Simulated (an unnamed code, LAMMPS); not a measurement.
# Amorphous Si0.8Ge0.2 (132 atoms) in motion, part 2 of 2

Aim: follow amorphous Si0.8Ge0.2 (132 atoms) for a short time with forces from DFT, then look at structure and electrons in the last frame.

unnamed code; Kohn-Sham DFT, revPBE, PAW (set soft_2), plane waves.

The cell: 106 Si and 26 Ge. The quench rate of 5 K/ps far exceeds what a furnace or splat quench reaches. The network of bonds at the start is that of the classical potential that made the cell. Only the Γ point is sampled, in a cell whose shortest periodic width is 14 Å.

So far. Step 4 (Dynamics at 300 K): Over the second half of 264 fs the temperature averages 320 K with swings of 15 K r.m.s. From first frame to last Ge has the largest mean square displacement, 0.11 Å² at the end; the farthest move is 0.74 Å. The count of bonds goes from 275 in the first frame to 272 in the last, by one set of cutoffs: 8 pairs passed out of them and 5 came within. The run spans 0.26 ps, too short for its means to be equilibrium values.

### 6. Single point at the last frame (continued)

Density of states as counts of states in windows of 1 eV (from the Fermi level), total and the larger projections:

```tsv
from (eV)	to (eV)	total	Si p	Si s	Ge p	Ge s
-18	-13	0.0	0.0	0.0	0.0	0.0
-13	-12	5.9	0.7	3.5	0.3	1.4
-12	-11	27.6	5.9	14.9	1.4	5.2
-11	-10	27.8	7.0	14.1	1.6	5.0
-10	-9	44.1	12.1	22.2	2.8	6.7
-9	-8	37.3	11.8	18.2	2.6	4.4
-8	-7	29.6	10.8	13.0	2.4	3.2
-7	-6	37.4	16.0	14.7	3.5	2.9
-6	-5	35.9	18.7	10.9	4.1	2.0
-5	-4	45.8	30.9	6.0	7.3	1.2
-4	-3	67.1	49.1	5.0	11.2	1.1
-3	-2	78.9	58.4	4.2	14.3	1.1
-2	-1	62.7	46.4	3.0	11.4	0.9
-1	0	27.5	18.1	2.1	5.8	0.7
0	1	36.6	19.2	6.9	5.3	2.4
1	2	70.5	36.8	13.4	8.9	2.9
2	3	84.4	44.4	12.4	11.0	2.3
```

The curve was stored every 0.10 eV, coarse against its broadening of 0.08 eV, so these counts are rough.

Between -25 and -18 eV lie 260 more states.

The levels nearest the highest filled one (over half full), pooled over k-points and spins:

```tsv
level less the highest filled one (eV)	occupation
-0.564	2
-0.387	2
-0.222	2
-0.137	2.00
-0.0881	2.00
0	1.83
0.119	0.17
0.210	0.005
0.298	0
0.350	0
0.493	0
0.526	0
```

Valence density in the ab plane at fractional z = 0.262, with atoms of Si and Ge within 0.2 Å of it. It is the smooth field of the valence electrons, not physical close to the nuclei.

Values in units of 1e0 e/Å³, 13 rows by 16 columns, each cell a mean:
```
0.1 0.1 0.2 0.4 0.2 0.1 0.2 0.5 0.3 0.1 0.1 0.3 0.3 0.3 0.2 0.1
0.2 0.2 0.3 0.4 0.2 0.1 0.1 0.3 0.3 0.3 0.3 0.4 0.3 0.2 0.1 0.2
0.4 0.3 0.3 0.3 0.1 0.1 0.2 0.4 0.3 0.2 0.2 0.2 0.1 0.0 0.0 0.2
0.2 0.1 0.0 0.0 0.0 0.1 0.3 0.2 0.1 0.0 0.1 0.3 0.1 0.0 0.0 0.1
0.0 0.0 0.1 0.1 0.1 0.3 0.5 0.2 0.1 0.0 0.1 0.4 0.2 0.0 0.0 0.0
0.1 0.1 0.3 0.3 0.3 1.1 1.7 0.2 0.1 0.1 0.1 0.2 0.1 0.1 0.1 0.1
0.2 0.1 0.3 0.3 0.3 0.2 0.4 0.3 0.3 0.3 0.2 0.1 0.0 0.1 0.3 0.3
0.3 0.2 0.2 0.3 0.2 0.1 0.3 0.3 0.4 0.3 0.3 0.1 0.0 0.1 0.3 0.3
6.4 6.3 0.2 0.2 0.2 0.4 0.5 0.2 0.1 0.1 0.1 0.1 0.1 0.2 0.1 0.2
1.0 0.9 0.1 0.0 0.1 0.5 0.5 0.1 0.1 0.1 0.0 0.1 0.2 0.3 0.2 0.2
0.3 0.1 0.0 0.0 0.0 0.1 0.1 0.1 0.3 0.3 0.1 0.2 0.4 0.3 0.4 0.3
0.4 0.2 0.1 0.1 0.1 0.1 0.1 0.3 0.4 0.3 0.4 0.3 0.4 0.2 0.1 0.3
0.2 0.2 0.3 0.3 0.2 0.2 0.3 0.3 0.4 0.2 0.2 0.3 0.5 0.2 0.1 0.1
```
Columns run along a (14.0 Å), rows up along b (14.0 Å). Atoms in or near the plane, at fractional coordinates: Si at (0.47, 0.44), Si at (0.57, 0.12), Si at (0.80, 0.95), Si at (0.44, 0.02), Si at (0.50, 0.86), Si at (0.83, 0.22), Si at (0.20, 0.52), Ge at (0.06, 0.32).

Electrostatic potential energy in the ab plane at fractional z = 0.262, with atoms of Si and Ge within 0.2 Å of it. With pseudopotentials it is smooth inside the atoms' cores, unlike the true potential.

Ten even steps from '0' (-42 eV) to '9' (10 eV), each cell a mean:
```
9999998667899998533689999999973001589999
9999998888999999987778999999973001589999
9889986446899999973002788766888667899999
5447885225899999972001688644689999999998
3125888768999999987556899877899999999997
7668999999999999888899999999999999999998
9999999999999998778999999998888999999999
9999999999999998888999999998767999999999
9999999999999876789999999998888999999999
9999998878998633479999999999889999999999
9999985112688644579999999999999999999999
9999973000589988887789998899999999987668
7999987546899999741137876789999999972003
7999999888999999720016877789999999973003
8767899888899999864468998899999999988778
5212589888899877889999999999999999999998
4212489999998644689999999999999988899998
7656899999999766789999999999999743479999
8999999999999999999999999999998400048998
7899999999999999999987667899998631268876
7899999999999999999972002788767888899876
8889999889999999888872002787424789999988
8889987446899997411477667898766899999999
9999985114799986100168999999988667899999
```
Columns run along a (14.0 Å; values clipped at the 3rd and 97th percentile), rows up along b (14.0 Å). Atoms in or near the plane, at fractional coordinates: Si at (0.47, 0.44), Si at (0.57, 0.12), Si at (0.80, 0.95), Si at (0.44, 0.02), Si at (0.50, 0.86), Si at (0.83, 0.22), Si at (0.20, 0.52), Ge at (0.06, 0.32).

Mean Löwdin charges: Ge -0.01, Si +0.06 e (they miss 0.71 % of the electrons, so they add up to more than the cell's charge). Charges this small depend on the projection, at times even in sign. Within 0.4 eV of the Fermi level the largest share is Si p (61 % of the projected weight).

Local excerpt of 8 atoms (numbers count through the whole input) about Si23, which has 5 bonded neighbours where the commonest count for Si is 4; x, y, z are measured from there.

```tsv
atom	x	y	z	distance (Å)	bonds	Löwdin charge (e)	Fx	Fy	Fz (eV/Å)
Si23	0.00	0.00	0.00	0.00	5	0.03	1.32	0.05	0.33
Si86	-1.77	-1.38	0.18	2.25	4	0.06	-0.83	-0.59	0.46
Ge119	-1.03	1.26	-1.68	2.34	4	0.05	0.31	-0.02	-1.50
Ge112	-0.33	1.86	1.50	2.41	4	-0.02	1.03	-0.31	0.72
Si1	2.30	-0.32	0.73	2.43	4	0.09	-0.17	0.03	0.11
Ge116	0.58	-1.62	-1.92	2.58	3	-0.01	-0.17	-0.22	-0.10
Si98	-2.63	1.78	1.71	3.60	4	0.12	-0.81	-0.27	-0.28
Si19	-1.35	-0.79	-3.25	3.60	5	0.07	-0.24	0.39	0.14
```

The column of bonds counts only the pairs Si-Si within 2.88 Å, Si-Ge within 2.88 Å, Ge-Ge within 3.08 Å; other neighbours, such as metal atoms beside each other in a compound, aren't counted, and periodic images can show an atom twice.

### 7. Outcome

* mean temperature, second half: 320.1 K
* temperature swing, second half: 15.36 K
* mean pressure, second half: 1.844 GPa
* free energy per atom: -1358.8790 eV/atom
* pressure: 1.503 GPa
* r.m.s. force component: 0.5299 eV/Å
* wall time of the 3 DFT runs: 32 min

What this shows: Over the second half of 264 fs the temperature averages 320 K with swings of 15 K r.m.s. The count of bonds goes from 275 in the first frame to 272 in the last, by one set of cutoffs: 8 pairs passed out of them and 5 came within. The run spans 0.26 ps, too short for its means to be equilibrium values. With the cutoffs above, 88 % of Ge atoms have 4 and 87 % of Si atoms have 4 bonded neighbours. Counting bands leaves a spacing of only 0.12 eV (at Γ alone), which the smearing bridges: 2 levels are partly filled by over 2 %, so a gap, if any, is small at this level.

Caveats: The starting topology of bonds comes from the classical model; in DFT 8 of its 275 bonded pairs passed out of the cutoffs and 5 came within them. The pressure of 1.5 GPa is that of one thermal frame at a volume set beforehand, without the kinetic term.

Wall times in the study that this comes from, which may hold more runs than are used here (Si53Ge13, 132 atoms), on shared hosts:

| program | run | level | k-mesh | cutoff | hardware | wall time |
| --- | --- | --- | --- | --- | --- | --- |
| unnamed code | SCF | revPBE | 1×1×1 | 420 eV | 8 threads of Arm Neoverse V2 | 27 s |
| unnamed code | dynamics of 132 steps | revPBE | 1×1×1 | 420 eV | 8 threads of Arm Neoverse V2 | 31 min |
| unnamed code | SCF and DOS | revPBE | 1×1×1 | 420 eV | 8 threads of Arm Neoverse V2 | 42 s |

[Logs are printed without paths, hosts, clocks, repeated set-up lines and the standing remarks that a program may print on its own settings, such as how far it seeks lower states.]

[Hosts, paths, dates, database ids (printed as entryN), source tags and the programs' standing remarks are cut or masked in the printed files.]
